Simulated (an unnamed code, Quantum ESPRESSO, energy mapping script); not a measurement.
## CrCuO2 in the delafossite structure: do two plane-wave codes agree on exchange?

The same magnetic orders of CrCuO2 in the delafossite structure were run in two programs at one level. How far do energies, moments and couplings agree?

Method: PBE with U = 3.15 eV on Cr d, ortho-atomic projectors; plane waves, U on orthogonalised atomic orbitals unless named otherwise, collinear spin, no spin–orbit coupling, in Quantum ESPRESSO 7.5.

## Step 1: Set-up

The structure is trigonal, space group R-3m (No. 166). Conventional cell: a = 2.968 Å, b = 2.968 Å, c = 16.877 Å, α = 90.00°, β = 90.00°, γ = 120.00°. Cu has 2 O at 1.82 Å nearest. Nearest to Cr lie 6 O at 1.98 Å. Nearest to O lie 1 Cu at 1.82 Å and 3 Cr at 1.98 Å. delafossite prototype, lattice guessed from radii. Farther neighbours and most contacts between anions are not listed.

As a file:

```cif
data_structure
_symmetry_space_group_name_H-M 'P 1'
_symmetry_Int_Tables_number 1
_cell_length_a 5.8807
_cell_length_b 5.8807
_cell_length_c 5.8807
_cell_angle_alpha 29.234
_cell_angle_beta 29.234
_cell_angle_gamma 29.234
_cell_volume 42.92
loop_
_atom_site_label
_atom_site_type_symbol
_atom_site_fract_x
_atom_site_fract_y
_atom_site_fract_z
_atom_site_occupancy
Cu1 Cu 0.00000 0.00000 0.00000 1
Cr2 Cr 0.50000 0.50000 0.50000 1
O3 O 0.10768 0.10768 0.10768 1
O4 O 0.89232 0.89232 0.89232 1
```

This cell was built for the study (delafossite prototype, lattice guessed from radii), not taken from an experiment; the compound need not form in this structure.

The cell was relaxed beforehand in the unnamed code under PBEsol with U = 3.68 eV on Cr d, ortho-atomic projectors, D3(BJ) dispersion, from parallel moments.

## Step 2: The lowest order in Quantum ESPRESSO

The potential files are GBRV's for PBE; pw.x takes the functional from them. The tables below number the atoms in the order of the source structure, while pw.in lists the atoms with a U first.

File pw.in:

```
&control
  calculation = 'scf'
  prefix = 'pw'
  outdir = './tmp/'
  pseudo_dir = './pseudo/'
  verbosity = 'low'
/
&system
  ibrav = 0
  nat = 8
  ntyp = 4
  ecutwfc = 45
  ecutrho = 360
  nbnd = 64
  occupations = 'smearing'
  smearing = 'fd'
  degauss = 0.00367493
  nspin = 2
  starting_magnetization(1) = 0.2143
  starting_magnetization(2) = -0.2143
/
&electrons
  conv_thr = 2.0e-08
  electron_maxstep = 120
  mixing_beta = 0.3
  mixing_mode = 'plain'
/
ATOMIC_SPECIES
  Cr1 51.9961 Cr.upf
  Cr2 51.9961 Cr.upf
  Cu 63.5460 Cu.upf
  O 15.9990 O.upf
CELL_PARAMETERS angstrom
  -2.96807136 0.00000000 0.00000000
  0.00000000 5.14085039 0.00000000
  1.48403568 -0.85680840 -5.62551626
ATOMIC_POSITIONS crystal
  Cr1 0.25000000 0.75000000 0.50000000
  Cr2 0.75000000 0.25000000 0.50000000
  Cu 0.00000000 0.00000000 0.00000000
  Cu 0.50000000 0.50000000 0.00000000
  O 0.83848366 0.94616122 0.67696732
  O 0.33848366 0.44616122 0.67696732
  O 0.66151634 0.55383878 0.32303268
  O 0.16151634 0.05383878 0.32303268
K_POINTS automatic
  7 4 7 0 0 0
HUBBARD {ortho-atomic}
U Cr1-3d 3.15
U Cr2-3d 3.15
```

Launch:

```
> OMP_NUM_THREADS=1 mpirun -n 8 pw.x -nk 8 -in pw.in > pw.out
```

Numbers of over 12 decimals in the logs are rounded to 6 here.

Log:

```text
Program PWSCF v.7.5 starts
[...]
unit-cell volume          =     579.2530 (a.u.)^3
     number of atoms/cell      =            8
[...]
number of electrons       =        90.00
     number of Kohn-Sham states=           64
     kinetic-energy cutoff     =      45.0000  Ry
     charge density cutoff     =     360.0000  Ry
     scf convergence threshold =      2.0E-08
[...]
xc contribution           =    -152.21023941 Ry
     ewald contribution        =    -768.94045648 Ry
     Hubbard energy            =       0.21866875 Ry
     total magnetization       =    -0.00 Bohr mag/cell
     absolute magnetization    =     6.27 Bohr mag/cell
     convergence has been achieved in  16 iterations
=------------------------------------------------------------------------------=
   JOB DONE.
=------------------------------------------------------------------------------=
[key lines of the parts left out:]
!    total energy              =   -1287.76696480 Ry
the Fermi energy is    12.6105 ev
```

## Step 3: The same order in the unnamed code

The unnamed code runs on its own PAW potentials, with the same kind of projectors and the same U. Its orders start from carried occupation matrices.

File input.yaml:

```yaml
crystal:
  lattice:
    - [-2.96807136, 0.0, 0.0]
    - [0.0, 5.140850394, 0.0]
    - [1.48403568, -0.856808399, -5.625516263]
  atoms:
    - { symbol: Cu, position: [0.0, 0.0, 0.0] }
    - { symbol: Cu, position: [0.5, 0.5, 0.0] }
    - { symbol: Cr, position: [0.25, 0.75, 0.5], spin: 3.0 }
    - { symbol: Cr, position: [0.75, 0.25, 0.5], spin: -3.0 }
    - { symbol: O, position: [0.838483658, 0.94616122, 0.676967317] }
    - { symbol: O, position: [0.338483658, 0.44616122, 0.676967317] }
    - { symbol: O, position: [0.661516342, 0.55383878, 0.323032683] }
    - { symbol: O, position: [0.161516342, 0.053838781, 0.323032683] }
magnetization:
  spin_polarized: true
kpoints:
  mp_grid: { grid: [7, 4, 7] }
hamiltonian:
  xc: pbe
  hubbard:
    sites:
      - { species: Cr, l: d, u_eff: 3.15 }
      - { site: 2, l: d, u_eff: 3.15, starting_ns: [{ spin: up, occupation_matrix: cr2_major }, { spin: down, occupation_matrix: cr2_minor }] }
      - { site: 3, l: d, u_eff: 3.15, starting_ns: [{ spin: up, occupation_matrix: cr2_minor }, { spin: down, occupation_matrix: cr2_major }] }
    projectors: ortho-atomic
    occupation_matrices:
      cr2_major:
        matrix:
          - [0.988, 0.0, 0.0, 0.0, 0.0]
          - [0.0, 0.583, 0.0, 0.0, -0.312]
          - [0.0, 0.0, 0.583, -0.312, 0.0]
          - [0.0, 0.0, -0.312, 0.745, 0.0]
          - [0.0, -0.312, 0.0, 0.0, 0.745]
      cr2_minor:
        matrix:
          - [0.071, 0.0, 0.0, 0.0, 0.0]
          - [0.0, 0.175, 0.0, 0.0, 0.074]
          - [0.0, 0.0, 0.175, 0.074, 0.0]
          - [0.0, 0.0, 0.074, 0.147, 0.0]
          - [0.0, 0.074, 0.0, 0.0, 0.147]
scf:
  occupations: { method: fermi_dirac, width: 0.05 }
output:
  eigenvalues: true
```

Launch:

```
> dft run input.yaml --threads 8 --pin off --max-ram 14336MiB --backend cpu --events-out ev --progress --plain --runs-dir out
```

Log:

```text
Engine: dft, aarch64-unknown-linux-gnu
Pseudopotentials: kind: paw
Pseudopotential: Cu, paw, valence charge 19, recommended cutoff 420 eV (normal), Cu.paw
Pseudopotential: Cr, paw, valence charge 14, recommended cutoff 420 eV (normal), Cr.paw
Pseudopotential: O, paw, valence charge 6, recommended cutoff 420 eV (normal), O.paw
Functional definition: PBE
  parameter kappa = 0.804
[...]
k-point 1 ↑: bands = [... 41 lower, 10.7332, 10.7634, 10.8111, 11.7202, 14.2425, 14.6829, 14.7288, 14.7512, ... 9 higher]
  k-point 2 ↑: bands = [... 41 lower, 10.7636, 10.9805, 10.9882, 11.7037, 14.5808, 14.6834, 14.6963, 15.0753, ... 9 higher]
  k-point 59 ↓: bands = [... 41 lower, 10.7347, 10.7691, 11.5775, 11.6285, 14.0690, 14.5657, 15.1291, 15.4482, ... 9 higher]
Occupation matrices written to <dir>
[key lines of the parts left out:]
SCF converged after 15 iterations
Magnetization: 0.0000 μB (45.0000 up, 45.0000 down)
Free energy (F): -22273.419351 eV
Fermi energy:    12.767141 eV
```

It took 7.5 s on 8 threads; peak memory 0.89 GiB.

## Step 4: Side by side

Energies from the parallel order of the same cell, in meV a magnetic atom:

| order | QE | unnamed code | difference | largest moment, QE (μB) | largest moment, the unnamed code (μB) |
| --- | --- | --- | --- | --- | --- |
| compensated +− in cell A | -3.35 | -0.75 | 2.60 | 2.46 | 2.44 |
| uncompensated ++− in cell B | -2.60 | -0.94 | 1.67 | 2.48 | 2.45 |
| compensated +− in cell C | -1.41 | -1.20 | 0.22 | 2.49 | 2.47 |
| compensated +− in cell D | -3.42 | -0.80 | 2.62 | 2.46 | 2.44 |

Couplings fitted to these energies (E = −Σ J e·e over ordered pairs):

| pair | distance (Å) | J, QE (meV) | J, the unnamed code (meV) |
| --- | --- | --- | --- |
| Cr–Cr | 2.97 | -0.377 | -0.0112 |
| Cr–Cr | 5.14 | 0.0364 | -0.0158 |
| Cr–Cr | 5.88 | -0.111 | -0.0937 |

Adding the shell at 6.59 Å gives -0.35, 0.013, -0.084 and -0.034 meV, an exact solve that tests nothing.

Limits of this fit: near shells that these orders cannot separate enter the values; it ranks the two lowest orders otherwise than their energies do.

## Step 5: Summary of results

| Property | Result |
| --- | --- |
| largest difference in energy | 2.62 meV |
| scale of the energies | 3.42 meV |
| CPU time of the finished orders, the unnamed code | 8.8 min |

In words: The programs differ by 2.62 meV at most, 77 % of the largest energy, and rank the opposed orders differently. The lowest order is compensated +− in cell D in QE and compensated +− in cell C in the unnamed code. Program and potentials change together here, so the difference cannot be laid on either alone. Moments are counted in each program's own spheres or projectors. The fits miss the energies by up to 0.25 and 0.21 meV, so couplings that add less than that to an energy are not resolved. The cell was built from a prototype and relaxed; a distortion that needs a larger cell, or another structure that the compound may prefer, is not captured.

[Logs and program files are shortened in this print: banners, set-up blocks, solver, clock and traceback lines can be left out without a mark of their own.]

[Logs are printed without paths, hosts, clocks, repeated set-up lines and the standing remarks that a program may print on its own settings, such as how far it seeks lower states.]

[Hosts, paths, dates, database ids (printed as entryN), source tags and the programs' standing remarks are cut or masked in the printed files.]

[Where a cell is said to come from a database of computed structures, the database is the Materials Project.]
